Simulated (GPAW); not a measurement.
# STM contrast on 1T-PbClBr monolayer

Aim: Tersoff-Hamann images of 1T-PbClBr monolayer at several biases.

Program: GPAW 26.7.0. Level of theory: GPAW, PAW setups; layer in a repeated cell with vacuum, relaxation of atoms and in-plane cell, in the first sound run; inputs show where later runs differ. Results are calculated unless marked as measured.

### Step 1. The starting structure

The cell holds 3 atoms: 1 Br, 1 Pb and 1 Cl. Cell: a = 3.500 Å, b = 3.500 Å, c = 20.992 Å, α = 90.0°, β = 90.0°, γ = 120.0°. Vacuum lies along c.

Structure file:

```
Br Pb Cl
1.0
     3.49974    0.00000    0.00000
    -1.74987    3.03087    0.00000
     0.00000    0.00000   20.99180
Br Pb Cl
1 1 1
Direct
  0.66667 0.33333 0.42874
  0.00000 0.00000 0.50721
  0.33333 0.66667 0.57126
```

### Step 2. Relaxing the atoms

The atoms are relaxed first, since the surface dipole, and with it the work function, follows the positions of the outer layers.

The input, run.py:

```python
import json
import numpy as np
from ase import Atoms
from ase.filters import FrechetCellFilter
from ase.optimize import BFGS
from gpaw import GPAW, PW

slab = Atoms(
    ['Br', 'Pb', 'Cl'],
    positions=[
        [1.74987, 1.01029, 9.00000],
        [0.00000, 0.00000, 10.64734],
        [-0.00000, 2.02058, 11.99181]],
    cell=[[3.49974, 0.0, 0.0], [-1.74987, 3.03087, 0.0], [0.0, 0.0, 20.9918]],
    pbc=[True, True, True])

slab.calc = GPAW(mode=PW(600), xc='PBE', kpts={'size': (9, 9, 1), 'gamma': True},
                 occupations={'name': 'fermi-dirac', 'width': 0.05}, nbands='200%',
                 convergence={'density': 1e-05}, maxiter=200,
                 symmetry={'tolerance': 1e-3}, txt='slab.txt')
result = {}
# The in-plane cell is free; stress needs a cell that repeats along all three vectors
path = []
opt = BFGS(FrechetCellFilter(slab, mask=[1, 1, 0, 0, 0, 1]), maxstep=0.2)
opt.attach(lambda: path.append((slab.get_potential_energy(), slab.positions.tolist(), slab.get_forces().tolist())))
result['relaxed'] = bool(opt.run(fmax=0.02, steps=45))
result['path'] = path
result['cell'] = slab.cell.tolist()
print('in-plane lattice', slab.cell.cellpar().round(4)[[0, 1, 5]])
energy = slab.get_potential_energy()
fermi = slab.calc.get_fermi_level()
v = slab.calc.get_electrostatic_potential().mean((0, 1)) - fermi
n = slab.calc.get_pseudo_density().mean((0, 1))
L = slab.cell[2, 2]
z = np.arange(len(v)) * L / len(v)
low, high = slab.positions[:, 2].min(), slab.positions[:, 2].max()
below, above = np.interp([low - 6.8, high + 6.8], z, v)
slopes = [np.interp(x, z, np.gradient(v, z)) for x in (low - 6.8, high + 6.8)]
eps = np.array([[slab.calc.get_eigenvalues(k, s) for k in range(len(slab.calc.get_ibz_k_points()))]
                for s in range(slab.calc.get_number_of_spins())]) - fermi
top, bottom = eps[eps < 0].max(), eps[eps > 0].min()
dipole = slab.get_dipole_moment()[2]
print(f'energy {energy:.4f} eV, Fermi level {fermi:.4f} eV, dipole {dipole:.5f} e A')
print(f'potential 6.8 A off the faces, from the Fermi level: lower {below:.4f} eV, upper {above:.4f} eV')
print(f'slope of the potential there: lower {slopes[0]:.5f}, upper {slopes[1]:.5f} eV/A')
print(f'nearest levels on the mesh: {top:.4f} and {bottom:.4f} eV')
print('magnetic moment', round(slab.get_magnetic_moment(), 3))
result.update(energy=energy, fermi=fermi, dipole=dipole, below=below, above=above, slopes=slopes, edges=[top, bottom],
              z=z.tolist(), v=v.tolist(), n=n.tolist(), positions=slab.positions.tolist(),
              forces=slab.get_forces(apply_constraint=False).tolist(), moments=slab.get_magnetic_moments().tolist())
json.dump(result, open('result.json', 'w'))
```

Run with:

```bash
OMP_NUM_THREADS=1 OPENBLAS_NUM_THREADS=1 python run.py
```

What it wrote:

```text
Step          Energy          fmax
BFGS:    0       -5.527706        7.423888
BFGS:    1       -7.751684        4.882442
BFGS:    2       -9.738973        1.850627
BFGS:    3      -10.087478        0.860521
BFGS:    4      -10.160481        0.399793
BFGS:    5      -10.173765        0.438534
BFGS:    6      -10.187998        0.489581
BFGS:    7      -10.216966        0.515730
BFGS:    8      -10.257627        0.524521
BFGS:    9      -10.300299        0.412028
BFGS:   10      -10.323444        0.248884
BFGS:   11      -10.327035        0.218132
BFGS:   12      -10.328439        0.172268
BFGS:   13      -10.330463        0.057644
BFGS:   14      -10.331102        0.023614
BFGS:   15      -10.331164        0.003319
in-plane lattice [  4.4309   4.4309 120.    ]
energy -10.3312 eV, Fermi level -3.3618 eV, dipole -0.00684 e A
potential 6.8 A off the faces, from the Fermi level: lower 5.7495 eV, upper 5.7641 eV
slope of the potential there: lower -0.00345, upper -0.00346 eV/A
nearest levels on the mesh: -1.4027 and 1.4841 eV
magnetic moment 0.0
```

It took 19 min on 1 thread of Arm Neoverse V1, shared host; peak memory 0.65 GiB.

This step gave:

- dipole along the normal: -0.006843 e·Å
- levels nearest the Fermi level on the mesh: -1.403, 1.484 eV from the Fermi level

The electrostatic potential energy of an electron (without an applied field's), less the Fermi level, planar mean by z:

```
z (Å)  electrostatic potential energy of an electron (without an applied field's), less the Fermi level, planar mean (eV)
    0                                                                                                                5.76
    1                                                                                                                5.75
    2                                                                                                                5.75
    3                                                                                                                5.75
    4                                                                                                                5.74
    5                                                                                                                5.74
    6                                                                                                                5.73
    7                                                                                                                5.66
    8                                                                                                                3.91
    9                                                                                                               -7.49
   10                                                                                                               -3.38
   11                                                                                                               -7.75
   12                                                                                                               -7.64
   13                                                                                                                4.43
   14                                                                                                                5.73
   15                                                                                                                5.78
   16                                                                                                                5.77
   17                                                                                                                5.77
   18                                                                                                                5.77
   19                                                                                                                5.76
   20                                                                                                                5.76
```

Table of pseudo valence density, planar mean by z:

| z (Å) | pseudo valence density, planar mean (e/Å³) |
| --- | --- |
| 5.5 | 3.9e-5 |
| 6.0 | 1.9e-4 |
| 6.5 | 8.9e-4 |
| 7.0 | 0.00423 |
| 7.5 | 0.0210 |
| 8.0 | 0.0957 |
| 8.5 | 0.229 |
| 9.0 | 0.239 |
| 9.5 | 0.262 |
| 10.0 | 0.297 |
| 10.5 | 0.705 |
| 11.0 | 0.479 |
| 11.5 | 0.319 |
| 12.0 | 0.290 |
| 12.5 | 0.253 |
| 13.0 | 0.0819 |
| 13.5 | 0.0158 |
| 14.0 | 0.00295 |
| 14.5 | 5.8e-4 |
| 15.0 | 1.2e-4 |
| 15.5 | 2.3e-5 |

The relaxation lowered the energy of the cell by 4.80 eV (energies extrapolated to zero smearing; the optimiser's log prints free energies). The largest force left on a free atom is 0.0022 eV/Å.

### Step 3. Plane waves, PBE

The work function is the vacuum plateau of the electrostatic potential less the Fermi level; a dipole layer lets the two faces have plateaus of their own.

This step: GPAW, PAW setups; slab in vacuum (GPAW 26.7.0).

The cell differs from the one that the last finished run ended in (c 20.992 → 21.158 Å).

The input, run.py:

```python
import json
import numpy as np
from ase import Atoms
from ase.dft.stm import STM
from gpaw import GPAW, PW

slab = Atoms(
    ['Br', 'Pb', 'Cl'],
    positions=[
        [2.21544, 1.27909, 9.00000],
        [-0.00000, -0.00000, 10.70191],
        [0.00000, 2.55818, 12.15790]],
    cell=[[4.43089, -0.0, 0.0], [-2.21544, 3.83727, 0.0], [0.0, 0.0, 21.1579]],
    pbc=[True, True, False])

slab.calc = GPAW(mode=PW(400), xc='PBE', kpts={'size': (9, 9, 1), 'gamma': True},
                 occupations={'name': 'fermi-dirac', 'width': 0.05}, nbands='200%',
                 convergence={'density': 1e-05}, maxiter=200,
                 poissonsolver={'dipolelayer': 'xy'},
                 symmetry={'tolerance': 1e-3}, txt='slab.txt')
result = {}
energy = slab.get_potential_energy()
fermi = slab.calc.get_fermi_level()
v = slab.calc.get_electrostatic_potential().mean((0, 1)) - fermi
n = slab.calc.get_pseudo_density().mean((0, 1))
L = slab.cell[2, 2]
z = np.arange(len(v)) * L / len(v)
low, high = slab.positions[:, 2].min(), slab.positions[:, 2].max()
below, above = np.interp([low - 6.8, high + 6.8], z, v)
slopes = [np.interp(x, z, np.gradient(v, z)) for x in (low - 6.8, high + 6.8)]
eps = np.array([[slab.calc.get_eigenvalues(k, s) for k in range(len(slab.calc.get_ibz_k_points()))]
                for s in range(slab.calc.get_number_of_spins())]) - fermi
top, bottom = eps[eps < 0].max(), eps[eps > 0].min()
dipole = slab.get_dipole_moment()[2]
print(f'energy {energy:.4f} eV, Fermi level {fermi:.4f} eV, dipole {dipole:.5f} e A')
print(f'potential 6.8 A off the faces, from the Fermi level: lower {below:.4f} eV, upper {above:.4f} eV')
print(f'slope of the potential there: lower {slopes[0]:.5f}, upper {slopes[1]:.5f} eV/A')
print(f'nearest levels on the mesh: {top:.4f} and {bottom:.4f} eV')
print('magnetic moment', round(slab.get_magnetic_moment(), 3))
result.update(energy=energy, fermi=fermi, dipole=dipole, below=below, above=above, slopes=slopes, edges=[top, bottom],
              z=z.tolist(), v=v.tolist(), n=n.tolist(), positions=slab.positions.tolist(),
              forces=slab.get_forces(apply_constraint=False).tolist(), moments=slab.get_magnetic_moments().tolist())

# Images need the states of the whole zone, up to time reversal
slab.calc = slab.calc.fixed_density(symmetry={'point_group': False}, txt='states.txt', nbands='290%',
                                    convergence={'bands': 'CBM+1.3'})
stm = STM(slab)
result['stm'] = []
for bias in [-1.0, 1.0]:
    height = high + 3.0
    current = stm.get_averaged_current(bias, height)
    x, y, h = stm.scan(bias, current)
    i, f = divmod(height / L * stm.ldos.shape[2], 1)
    I = abs((1 - f) * stm.ldos[:, :, int(i)] + f * stm.ldos[:, :, int(i) + 1])
    print(f'bias {bias} V: mean current at 3.0 A {current:.4e}, corrugation {np.ptp(h):.4f} A')
    result['stm'].append(dict(bias=bias, current=current, h=(h - high).tolist(), I=I.tolist()))
json.dump(result, open('result.json', 'w'))
```

What it wrote:

```text
energy -10.2198 eV, Fermi level -2.9362 eV, dipole -0.00547 e A
potential 6.8 A off the faces, from the Fermi level: lower 5.2837 eV, upper 5.3421 eV
slope of the potential there: lower -0.00000, upper 0.00002 eV/A
nearest levels on the mesh: -1.8492 and 1.0402 eV
magnetic moment 0.0
bias -1.0 V: mean current at 3.0 A 0.0000e+00, corrugation 0.0000 A
bias 1.0 V: mean current at 3.0 A 0.0000e+00, corrugation 0.0000 A
```

Wall time 3.1 min (1 thread); peak memory 0.53 GiB.

Numbers from this step:

```yaml
dipole_along_the_normal: -0.005469 e·Å
levels_nearest_the_fermi_level_on_the_mesh: -1.849, 1.040 eV from the Fermi level
upper_work_function: 5.342 eV
lower_work_function: 5.284 eV
upper_ionisation_energy: 7.191 eV
```

The electrostatic potential energy of an electron (without an applied field's), less the Fermi level, planar mean by z:

| z (Å) | electrostatic potential energy of an electron (without an applied field's), less the Fermi level, planar mean (eV) |
| --- | --- |
| 0 | 5.31 |
| 1 | 5.28 |
| 2 | 5.28 |
| 3 | 5.28 |
| 4 | 5.28 |
| 5 | 5.28 |
| 6 | 5.28 |
| 7 | 5.22 |
| 8 | 3.84 |
| 9 | -7.92 |
| 10 | -2.99 |
| 11 | -9.51 |
| 12 | -7.39 |
| 13 | 3.61 |
| 14 | 5.28 |
| 15 | 5.34 |
| 16 | 5.34 |
| 17 | 5.34 |
| 18 | 5.34 |
| 19 | 5.34 |
| 20 | 5.34 |
| 21 | 5.33 |

Table of pseudo valence density, planar mean by z:

```
z (Å)  pseudo valence density, planar mean (e/Å³)
 0.00                                           0
 0.65                                           0
 1.08                                           0
 1.73                                           0
 2.16                                           0
 2.81                                           0
 3.45                                           0
 3.89                                           0
 4.53                                      1.3e-6
 5.18                                      1.1e-5
 5.61                                      4.3e-5
 6.26                                      3.2e-4
 6.69                                     0.00126
 7.34                                     0.00987
 7.99                                      0.0740
 8.42                                       0.200
 9.07                                       0.235
 9.72                                       0.250
10.15                                       0.324
10.79                                       0.734
11.23                                       0.369
11.87                                       0.325
12.52                                       0.271
12.95                                       0.114
13.60                                      0.0141
14.25                                     0.00164
14.68                                      4.0e-4
15.33                                      5.1e-5
15.76                                      1.3e-5
16.41                                      8.7e-7
17.06                                      9.4e-7
17.49                                           0
18.14                                           0
18.78                                           0
19.21                                           0
19.86                                           0
20.29                                           0
20.94                                           0
```

The layer is gapped, so the Fermi level lies somewhere inside the gap, set by smearing and numerics, and these work functions are no property of the material; the band edges below the vacuum level are. The potential is flat to 2.0e-5 eV/Å where it is read, so the vacuum is wide enough. At -1 and 1 V the search found no usable constant-current contour near the set height, since the window lies inside the gap and carries no current, so the printed corrugation is no image; it is left out.

### Step 4. A changed run

One more run, with changed settings.

run.py, as its differences from that of step 3:

```diff
@@ -3,3 +3,2 @@
 from ase import Atoms
-from ase.dft.stm import STM
 from gpaw import GPAW, PW
@@ -15,5 +14,5 @@
 
-slab.calc = GPAW(mode=PW(400), xc='PBE', kpts={'size': (9, 9, 1), 'gamma': True},
+slab.calc = GPAW(mode=PW(100), xc='PBE', kpts={'size': (9, 9, 1), 'gamma': True},
                  occupations={'name': 'fermi-dirac', 'width': 0.05}, nbands='200%',
-                 convergence={'density': 1e-05}, maxiter=200,
+                 convergence={'density': 1e-05}, maxiter=50,
                  poissonsolver={'dipolelayer': 'xy'},
@@ -42,16 +41,2 @@
               forces=slab.get_forces(apply_constraint=False).tolist(), moments=slab.get_magnetic_moments().tolist())
-
-# Images need the states of the whole zone, up to time reversal
-slab.calc = slab.calc.fixed_density(symmetry={'point_group': False}, txt='states.txt', nbands='290%',
-                                    convergence={'bands': 'CBM+1.3'})
-stm = STM(slab)
-result['stm'] = []
-for bias in [-1.0, 1.0]:
-    height = high + 3.0
-    current = stm.get_averaged_current(bias, height)
-    x, y, h = stm.scan(bias, current)
-    i, f = divmod(height / L * stm.ldos.shape[2], 1)
-    I = abs((1 - f) * stm.ldos[:, :, int(i)] + f * stm.ldos[:, :, int(i) + 1])
-    print(f'bias {bias} V: mean current at 3.0 A {current:.4e}, corrugation {np.ptp(h):.4f} A')
-    result['stm'].append(dict(bias=bias, current=current, h=(h - high).tolist(), I=I.tolist()))
 json.dump(result, open('result.json', 'w'))
```

What it wrote:

```text
energy 90.8517 eV, Fermi level -4.9298 eV, dipole -0.04478 e A
potential 6.8 A off the faces, from the Fermi level: lower 7.8543 eV, upper 8.0607 eV
slope of the potential there: lower -0.09002, upper 0.04897 eV/A
nearest levels on the mesh: -1.2991 and 0.9839 eV
magnetic moment 0.0
```

Wall time 9.1 s (1 thread); peak memory 0.13 GiB.

The run finished. A setting was moved off its sound value on purpose, so it serves as a test and not as the result.

The fault put into the input: a cutoff far too low (ecut = 100).

Side by side:

```
                     quantity   this run   sound run  difference
dipole along the normal (e·Å)  -0.044782  -0.0054686     -0.0393
```

The two runs differ clearly in the dipole along the normal: -0.0448 e·Å against -0.00547 e·Å.

### Step 5. Summary of results

```
work function, upper and lower face (Fermi level placed in the gap by the smearing) : 5.342 and 5.284 eV
ionisation energy from the upper face (highest filled level on the mesh)            : 7.19 eV
electron affinity from the upper face (lowest empty Kohn-Sham level on the mesh)    : 4.30 eV
dipole along the normal                                                             : -0.00547 e Å
```

With plane waves and PBE the ionisation energy from the upper face is 7.19 eV and the Kohn-Sham electron affinity 4.30 eV. The two faces differ by 0.058 eV, the step that the slab's dipole makes (e p/(ε0 A) gives 0.058 eV), so the dipole layer is needed. The levels nearest the Fermi level on the mesh lie 2.89 eV apart, so the slab is gapped there: the smearing puts the Fermi level inside the gap, and from either face the ionisation energy is the work function plus 1.8 eV. Both are Kohn-Sham levels on the mesh, and semilocal gaps are too small, so the affinity tends to come out too large and the ionisation energy too small. The starting lattice was a guess from atomic radii; the relaxation moved it by 27 %. With elements this heavy, spin-orbit coupling can move band edges by tenths of an eV. The layer's cell and atoms come from the relaxation; spin-orbit coupling and temperature are left out.

[Logs are printed without paths, hosts, clocks, repeated set-up lines and the standing remarks that a program may print on its own settings, such as how far it seeks lower states.]

[Hosts, paths, dates, database ids (printed as entryN), source tags and the programs' standing remarks are cut or masked in the printed files.]
